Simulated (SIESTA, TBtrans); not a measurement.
# 1 layer of graphene between Cu(111) leads, 2.1 Å off each face: electron transport, first of a series, part 3 of 3

How does the conductance change along a series of junctions, the first being 1 layer of graphene between Cu(111) leads, 2.1 Å off each face? The current runs along the third cell vector; the first and last atoms are layers of the leads.

SIESTA 5.4.2 and TBtrans 5.4.2; PBE, numerical atomic orbitals (DZP), PseudoDojo norm-conserving files converted to PSML; Green functions with half-infinite leads (the session's first sound run).

So far, transmission at the Fermi level: step 4 (transmission at zero bias, 15 atoms, case layers 1) 0.323; step 6 (18 atoms, case layers 2) 0.0244; step 8 (19 atoms, case layers 3) 5.5e-4.

In doubt: a PseudoDojo file used here is known to give poor structures and forces (steps 4, 6, 8, 9, 10, 11, 12), which bears on pressures, cells, forces and phonons.

**9. Self-consistent junction, 0 V, 22 atoms, case layers 4**

This step: PBE, numerical atomic orbitals (DZP), PseudoDojo norm-conserving files converted to PSML; periodic run of the junction (SIESTA 5.4.2).

System of this step: 4 layers of graphene between Cu(111) leads, 2.1 Å off each face. The cell holds 22 atoms: 14 Cu and 8 C. Cell: a = 2.574 Å, b = 2.574 Å, c = 41.510 Å, α = 90.0°, β = 90.0°, γ = 60.0°. Regions: left electrode layer, 3 atoms (3 Cu); scattering region, 16 atoms (8 Cu and 8 C); right electrode layer, 3 atoms (3 Cu). The structure's axis is c.

Changed here: layers 4.

Input file DEV.fdf:

```
SystemLabel DEV
NumberOfAtoms 22
NumberOfSpecies 2
%block ChemicalSpeciesLabel
  1 29 Cu
  2 6 C
%endblock ChemicalSpeciesLabel
LatticeConstant 1.0 Ang
%block LatticeVectors
  2.573869 0.000000 0.000000
  1.286934 2.229036 0.000000
  0.000000 0.000000 41.510215
%endblock LatticeVectors
AtomicCoordinatesFormat Ang
%block AtomicCoordinatesAndAtomicSpecies
  0.000000 0.000000 1.050777 1
  1.286934 0.743012 3.152332 1
  2.573869 1.486024 5.253887 1
  0.000000 0.000000 7.355442 1
  1.286934 0.743012 9.456997 1
  2.573869 1.486024 11.558552 1
  2.573869 1.486024 13.658552 2
  0.000000 0.000000 13.658552 2
  1.286934 0.743012 16.988552 2
  2.573869 1.486024 16.988552 2
  2.573869 1.486024 20.318552 2
  0.000000 0.000000 20.318552 2
  1.286934 0.743012 23.648552 2
  2.573869 1.486024 23.648552 2
  1.286934 0.743012 25.748552 1
  2.573869 1.486024 27.850107 1
  0.000000 0.000000 29.951662 1
  1.286934 0.743012 32.053217 1
  2.573869 1.486024 34.154772 1
  0.000000 0.000000 36.256327 1
  1.286934 0.743012 38.357882 1
  2.573869 1.486024 40.459437 1
%endblock AtomicCoordinatesAndAtomicSpecies
XC.Functional GGA
XC.Authors PBE
PAO.BasisSize DZP
PAO.EnergyShift 0.01 Ry
PAO.SplitNorm 0.15
Mesh.Cutoff 300 Ry
ElectronicTemperature 300 K
Spin non-polarized
MaxSCFIterations 200
SCF.MustConverge true
SCF.DM.Tolerance 0.0001
SCF.H.Tolerance 0.001 eV
SCF.Mixer.Method Pulay
SCF.Mixer.Weight 0.05
SCF.Mixer.History 10
WriteMullikenPop 1
%block kgrid.MonkhorstPack
  10 0 0 0.0
  0 10 0 0.0
  0 0 2 0.0
%endblock kgrid.MonkhorstPack
%block TS.Elecs
  Left
  Right
%endblock TS.Elecs
%block TS.Elec.Left
  HS ELEC.TSHS
  DM-init bulk
  chemical-potential Left
  semi-inf-direction -A3
  electrode-position 1
  bulk true
  Eta 0.0001 eV
  Out-of-core true
  tbt.Out-of-core false
%endblock TS.Elec.Left
%block TS.Elec.Right
  HS ELEC.TSHS
  DM-init bulk
  chemical-potential Right
  semi-inf-direction +A3
  electrode-position end -1
  bulk true
  Eta 0.0001 eV
  Out-of-core true
  tbt.Out-of-core false
%endblock TS.Elec.Right
%block TS.ChemPots
  Left
  Right
%endblock TS.ChemPots
%block TS.ChemPot.Left
  mu V/2
  contour.eq
    begin
      C-Left
      T-Left
    end
%endblock TS.ChemPot.Left
%block TS.Contour.C-Left
  part circle
  from -130.0 eV + V/2 to -10 kT + V/2
  points 40
  method g-legendre
%endblock TS.Contour.C-Left
%block TS.Contour.T-Left
  part tail
  from prev to inf
  points 10
  method g-fermi
%endblock TS.Contour.T-Left
%block TS.ChemPot.Right
  mu -V/2
  contour.eq
    begin
      C-Right
      T-Right
    end
%endblock TS.ChemPot.Right
%block TS.Contour.C-Right
  part circle
  from -130.0 eV - V/2 to -10 kT - V/2
  points 40
  method g-legendre
%endblock TS.Contour.C-Right
%block TS.Contour.T-Right
  part tail
  from prev to inf
  points 10
  method g-fermi
%endblock TS.Contour.T-Right
TS.Elecs.Neglect.Principal true
TS.Contours.Eq.Pole 2.5 eV
%block TS.Contours.nEq
  neq
%endblock TS.Contours.nEq
%block TS.Contour.nEq.neq
  part line
  from -|V|/2 - 5 kT to |V|/2 + 5 kT
  delta 0.02 eV
  method mid-rule
%endblock TS.Contour.nEq.neq
Diag.ParallelOverK true
SaveElectrostaticPotential true
DM.UseSaveDM true
SolutionMethod diagon
TS.HS.Save true
```

On the command line:

```sh
> OMP_NUM_THREADS=1 mpirun -n 4 siesta DEV.fdf > s3.scf0.out
```

The program printed:

```text
[...]
initatomlists: Number of atoms, orbitals, and projectors:     22   370   316
siesta: k-grid: Number of k-points = 116
Attempting to read DM from file... Failed...
InitMesh: MESH = 24 x 24 x 450 = 259200
[...]
iscf     Eharris(eV)        E_KS(eV)     FreeEng(eV)     dDmax    Ef(eV) dHmax(eV)
[...]
scf:   33   -73523.935499   -73523.935497   -73523.953257  0.000409 -1.929888  0.003592
   scf:   34   -73523.935497   -73523.935497   -73523.953259  0.000062 -1.929943  0.004437
   scf:   35   -73523.935494   -73523.935496   -73523.953259  0.000122 -1.929840  0.001718
   scf:   36   -73523.935495   -73523.935495   -73523.953259  0.000021 -1.929881  0.000942
[...]
SCF Convergence by DM+H criterion
max |DM_out - DM_in|         :     0.0000211585
max |H_out - H_in|      (eV) :     0.0009423485
SCF cycle converged after 36 iterations
siesta:         Total =  -73523.935495
siesta:         Fermi =      -1.929881
Job completed
```

The job ended after 3.1 min (4 MPI ranks of Arm Neoverse V2, shared host; peak memory 0.95 GiB).

Counted from each run's Fermi level, the end layer's on-site energies lie 0.035 eV from those of the bulk electrode, a small step on average. The largest force on an atom between the electrode layers is 1.0 eV/Å, so this geometry lies well off its minimum at this level.

**10. Transmission at zero bias, 22 atoms, case layers 4**

This step: PBE, numerical atomic orbitals (DZP), PseudoDojo norm-conserving files converted to PSML; Hamiltonian of the periodic cell between leads' self-energies (TBtrans 5.4.2).

Input file TBT.fdf:

```
TS.Voltage 0 eV
TBT.HS DEV.TSHS
%block TBT.k
  20 0 0 0.0
  0 20 0 0.0
  0 0 1 0.0
%endblock TBT.k
%block TBT.Contour.line
  from -1.02 eV to 1.02 eV
  delta 0.04 eV
  method mid-rule
%endblock TBT.Contour.line
TBT.T.Bulk true
TBT.DOS.Gf true
TBT.T.Eig 0
TBT.Elecs.Eta 0.0001 eV
%include DEV.fdf
```

On the command line:

```sh
> OMP_NUM_THREADS=1 mpirun -n 4 tbtrans TBT.fdf > s3.tbt0.out
```

The program printed:

```text
[set-up: chosen lines alone; mixer, timer, moment and ruler lines and repeats of a warning are left out throughout]
                           *  WELCOME TO TBtrans  *
reinit: Reading from file TBT.fdf
reinit: System Label: DEV
tbt: Number of transport k-points = 202
tbt: Electronic temperature (reference)             =  300.0000 K
tbt: No applied bias
tbt:           >> Electrodes <<
tbt: >> Left
tbt:   Chemical shift                               =    0.000000 eV
tbt:   Electronic temperature                       =  300.000000 K
[...]
tbt:   Electronic temperature                       =  300.000000 K
tbt:   Electrode self-energy imaginary Eta          =  0.1000E-03 eV
ts:              >> TBtrans contour <<
 Left principal cell is perfect!
 Right principal cell is perfect!
Region (16): [A]-device
  [ 4 -- 19 ]
  [ 1 -- 3 ]
  [ 4 -- 6 ]
  [ 20 -- 22 ]
  [ 17 -- 19 ]
Region (7): [TRI] device region
tbt: [memory] sum of electrode and sparse: 6.762 MB
tbt: Estimated file size of DEV.TBT.nc: 14.670 MB
[...]
Currents (ensure entire Fermi function window):
Left -> Right, V [V] / I [A]:  0.00000     V /  0.00000     A
Left -> Right, V [V] / P [W]:  0.00000     V /  0.00000     W
```

Run time: 58 s. Hardware: 4 MPI ranks; peak memory 0.22 GiB.

One spin. Table of transmission by energy, zero at the Fermi level:

energy (eV), transmission and a bar:
```
   -1.000    0.00001 
   -0.920    0.00001 
   -0.800    0.00002 
   -0.720    0.00002 
   -0.600    0.00003 #
   -0.520    0.00004 #
   -0.440    0.00007 ##
   -0.320    0.00008 ###
   -0.240    0.00007 ###
   -0.160    0.00006 ##
   -0.040    0.00005 ##
    0.000    0.00005 #
    0.040    0.00004 #
    0.160    0.00004 #
    0.240    0.00004 #
    0.320    0.00004 #
    0.440    0.00004 #
    0.520    0.00004 #
    0.600    0.00004 #
    0.720    0.00006 ##
    0.800    0.00009 ###
    0.920    0.00019 ########
    1.000    0.00068 ##############################
```

The conductance is 4.7e-5 G0, 1.5e-4 times that of the case layers 1. The thermopower is positive, since T(E) falls through the Fermi level. Per area that is a resistance of 15.7 Ω µm².

**11. The junction at zero bias, 23 atoms, case layers 5**

This step: PBE, numerical atomic orbitals (DZP), PseudoDojo norm-conserving files converted to PSML; periodic run of the junction (SIESTA 5.4.2).

System of this step: 5 layers of graphene between Cu(111) leads, 2.1 Å off each face. The cell holds 23 atoms: 13 Cu and 10 C. Cell: a = 2.574 Å, b = 2.574 Å, c = 42.739 Å, α = 90.0°, β = 90.0°, γ = 60.0°. Regions: left electrode layer, 3 atoms (3 Cu); scattering region, 17 atoms (7 Cu and 10 C); right electrode layer, 3 atoms (3 Cu). The structure's axis is c.

Changed here: layers 5.

DEV.fdf, as its differences from that of step 9:

```diff
@@ -1,3 +1,3 @@
 SystemLabel DEV
-NumberOfAtoms 22
+NumberOfAtoms 23
 NumberOfSpecies 2
@@ -11,3 +11,3 @@
   1.286934 2.229036 0.000000
-  0.000000 0.000000 41.510215
+  0.000000 0.000000 42.738660
 %endblock LatticeVectors
@@ -29,10 +29,11 @@
   2.573869 1.486024 23.648552 2
-  1.286934 0.743012 25.748552 1
-  2.573869 1.486024 27.850107 1
-  0.000000 0.000000 29.951662 1
-  1.286934 0.743012 32.053217 1
-  2.573869 1.486024 34.154772 1
-  0.000000 0.000000 36.256327 1
-  1.286934 0.743012 38.357882 1
-  2.573869 1.486024 40.459437 1
+  2.573869 1.486024 26.978552 2
+  0.000000 0.000000 26.978552 2
+  2.573869 1.486024 29.078552 1
+  0.000000 0.000000 31.180107 1
+  1.286934 0.743012 33.281662 1
+  2.573869 1.486024 35.383217 1
+  0.000000 0.000000 37.484772 1
+  1.286934 0.743012 39.586327 1
+  2.573869 1.486024 41.687882 1
 %endblock AtomicCoordinatesAndAtomicSpecies
```

On the command line:

```sh
> OMP_NUM_THREADS=1 mpirun -n 4 siesta DEV.fdf > s4.scf0.out
```

The program printed:

```text
[...]
initatomlists: Number of atoms, orbitals, and projectors:     23   377   314
siesta: k-grid: Number of k-points = 116
Attempting to read DM from file... Failed...
InitMesh: MESH = 24 x 24 x 450 = 259200
[...]
iscf     Eharris(eV)        E_KS(eV)     FreeEng(eV)     dDmax    Ef(eV) dHmax(eV)
[...]
scf:   36   -68692.776549   -68692.776543   -68692.788451  0.000430 -2.127809  0.001715
   scf:   37   -68692.776545   -68692.776544   -68692.788451  0.000177 -2.127518  0.001247
   scf:   38   -68692.776543   -68692.776544   -68692.788451  0.000054 -2.127403  0.002100
   scf:   39   -68692.776544   -68692.776544   -68692.788451  0.000032 -2.127357  0.000874
[...]
SCF Convergence by DM+H criterion
max |DM_out - DM_in|         :     0.0000317788
max |H_out - H_in|      (eV) :     0.0008743174
SCF cycle converged after 39 iterations
siesta:         Total =  -68692.776544
siesta:         Fermi =      -2.127357
Job completed
```

It took 3.6 min on 4 MPI ranks; peak memory 0.96 GiB.

Counted from each run's Fermi level, the end layer's on-site energies lie 0.019 eV from those of the bulk electrode, a small step on average.

**12. Transmission at zero bias, 23 atoms, case layers 5**

This step: PBE, numerical atomic orbitals (DZP), PseudoDojo norm-conserving files converted to PSML; Hamiltonian of the periodic cell between leads' self-energies (TBtrans 5.4.2).

TBT.fdf is that of step 10.

On the command line:

```sh
> OMP_NUM_THREADS=1 mpirun -n 4 tbtrans TBT.fdf > s4.tbt0.out
```

The program printed:

```text
[set-up: chosen lines alone; mixer, timer, moment and ruler lines and repeats of a warning are left out throughout]
                           *  WELCOME TO TBtrans  *
reinit: Reading from file TBT.fdf
reinit: System Label: DEV
tbt: Number of transport k-points = 202
tbt: Electronic temperature (reference)             =  300.0000 K
tbt: No applied bias
tbt:           >> Electrodes <<
tbt: >> Left
tbt:   Chemical shift                               =    0.000000 eV
tbt:   Electronic temperature                       =  300.000000 K
[...]
tbt:   Electronic temperature                       =  300.000000 K
tbt:   Electrode self-energy imaginary Eta          =  0.1000E-03 eV
ts:              >> TBtrans contour <<
 Left principal cell is perfect!
 Right principal cell is perfect!
Region (17): [A]-device
  [ 4 -- 20 ]
  [ 1 -- 3 ]
  [ 4 -- 6 ]
  [ 21 -- 23 ]
  [ 18 -- 20 ]
Region (6): [TRI] device region
tbt: [memory] sum of electrode and sparse: 6.982 MB
tbt: Estimated file size of DEV.TBT.nc: 14.945 MB
[...]
Currents (ensure entire Fermi function window):
Left -> Right, V [V] / I [A]:  0.00000     V /  0.00000     A
Left -> Right, V [V] / P [W]:  0.00000     V /  0.00000     W
```

It took 58 s on 4 MPI ranks; peak memory 0.24 GiB.

One spin. Table of transmission by energy, zero at the Fermi level:

energy (eV), log10 transmission and a bar from the least value:
```
   -1.000       -6.3 
   -0.960       -6.3 
   -0.880       -6.2 
   -0.840       -6.2 
   -0.800       -6.2 
   -0.720       -6.2 #
   -0.680       -6.2 #
   -0.640       -6.2 #
   -0.560       -6.2 #
   -0.520       -6.2 #
   -0.440       -6.1 ##
   -0.400       -6.1 ##
   -0.360       -6.1 #
   -0.280       -6.2 #
   -0.240       -6.2 #
   -0.200       -6.1 #
   -0.120       -6.1 ##
   -0.080       -6.1 ##
   -0.040       -6.1 ##
    0.000       -6.1 ##
    0.040       -6.1 ##
    0.080       -6.1 ##
    0.120       -6.0 ##
    0.200       -6.0 ###
    0.240       -6.0 ###
    0.280       -5.9 ###
    0.360       -5.8 ####
    0.400       -5.8 #####
    0.440       -5.7 #####
    0.520       -5.6 #######
    0.560       -5.5 #######
    0.640       -5.3 #########
    0.680       -5.2 ##########
    0.720       -5.1 ###########
    0.800       -4.9 #############
    0.840       -4.8 ##############
    0.880       -4.7 ################
    0.960       -4.1 #####################
    1.000       -3.1 ##############################
```

The conductance is 8.4e-7 G0, 2.6e-6 times that of the case layers 1. The thermopower is negative, since T(E) rises through the Fermi level. Per area that is a resistance of 881 Ω µm².

**13. Side by side**

The series side by side:

```csv
case,conductance (G₀),thermopower (μV/K)
layers 1,0.3230,0.7357
layers 2,0.02446,4.848
layers 3,5.54e-4,18.35
layers 4,4.72e-5,9.764
layers 5,8.40e-7,-3.703
```

The runs together. Transmission against energy, zero at the Fermi level:

```csv
energy (eV),layers 1,layers 2,layers 3,layers 4,layers 5
-1.000,0.274,0.0107,4.7e-4,1.4e-5,5.2e-7
-0.920,0.275,0.0113,5.1e-4,1.4e-5,5.6e-7
-0.800,0.276,0.0122,5.4e-4,1.5e-5,5.7e-7
-0.720,0.276,0.0150,8.0e-4,1.9e-5,6.1e-7
-0.600,0.279,0.0175,9.8e-4,2.7e-5,6.1e-7
-0.520,0.280,0.0205,0.00118,4.2e-5,6.3e-7
-0.400,0.297,0.0289,0.00173,7.7e-5,7.5e-7
-0.360,0.299,0.0304,0.00176,8.3e-5,7.1e-7
-0.320,0.325,0.0309,0.00169,8.4e-5,7.0e-7
-0.240,0.333,0.0299,0.00132,7.4e-5,6.9e-7
-0.200,0.332,0.0291,0.00111,6.8e-5,7.2e-7
-0.120,0.328,0.0268,7.8e-4,5.6e-5,7.9e-7
0.000,0.323,0.0244,5.5e-4,4.7e-5,8.4e-7
0.120,0.320,0.0229,4.2e-4,4.0e-5,9.0e-7
0.200,0.320,0.0226,3.7e-4,3.7e-5,1.0e-6
0.320,0.321,0.0237,3.5e-4,3.6e-5,1.3e-6
0.400,0.323,0.0252,3.7e-4,3.6e-5,1.6e-6
0.480,0.328,0.0273,4.2e-4,3.7e-5,2.2e-6
0.600,0.340,0.0315,7.2e-4,4.0e-5,3.7e-6
0.720,0.366,0.0389,0.00124,6.0e-5,7.2e-6
0.800,0.385,0.0429,0.00164,8.5e-5,1.1e-5
0.880,0.402,0.0464,0.00228,1.4e-4,2.2e-5
1.000,0.419,0.0533,0.00453,6.8e-4,7.2e-4
```

**14. Trend over the series**

This step: conductance over a series of junctions (SIESTA post-processed).

The members are gathered to read the trend.

Conductance against layers:

```csv
layers,"conductance (G0 = 2e²/h, a cell)"
1.00,0.323
2.00,0.0245
3.00,5.5e-4
4.00,4.7e-5
5.00,8.4e-7
```

**15. What came out**

| Property | Result |
| --- | --- |
| conductance, layers 1 | 0.323 G₀ |
| conductance, layers 5 | 8.4e-7 G₀ |

The conductance goes from 0.323 to 8.4e-7 G0 as the number of layers goes from 1 to 5, falling at every step. Past the first member it decays as exp(−βx) with β = 3.33 per layer, though the points scatter about that line. By hand from the second and last members: ln(0.0245 / 8.4e-7) / (5 − 2) = 3.43. In the case layers 1 the junction passes 40 % of what the lead's channels allow. The geometry stands as built, unrelaxed; at zero bias the first case bears forces up to 1.3 eV/Å on atoms away from the electrode layers. The transverse mesh and the energy step were not refined, so the conductance is not shown to be converged. The spacings between layers are typed values. Of the session's 17 records, 5 are not shown: repeated electrode runs and relaxations, cycles of the same form as earlier ones, some side tests of settings, or summaries that rest on unsound runs.

[Logs are printed without paths, hosts, clocks, repeated set-up lines and the standing remarks that a program may print on its own settings, such as how far it seeks lower states.]

[Hosts, paths, dates, database ids (printed as entryN), source tags and the programs' standing remarks are cut or masked in the printed files.]

[The hand estimate by Mott's formula is printed only where it lies within 25 % of the full integral.]
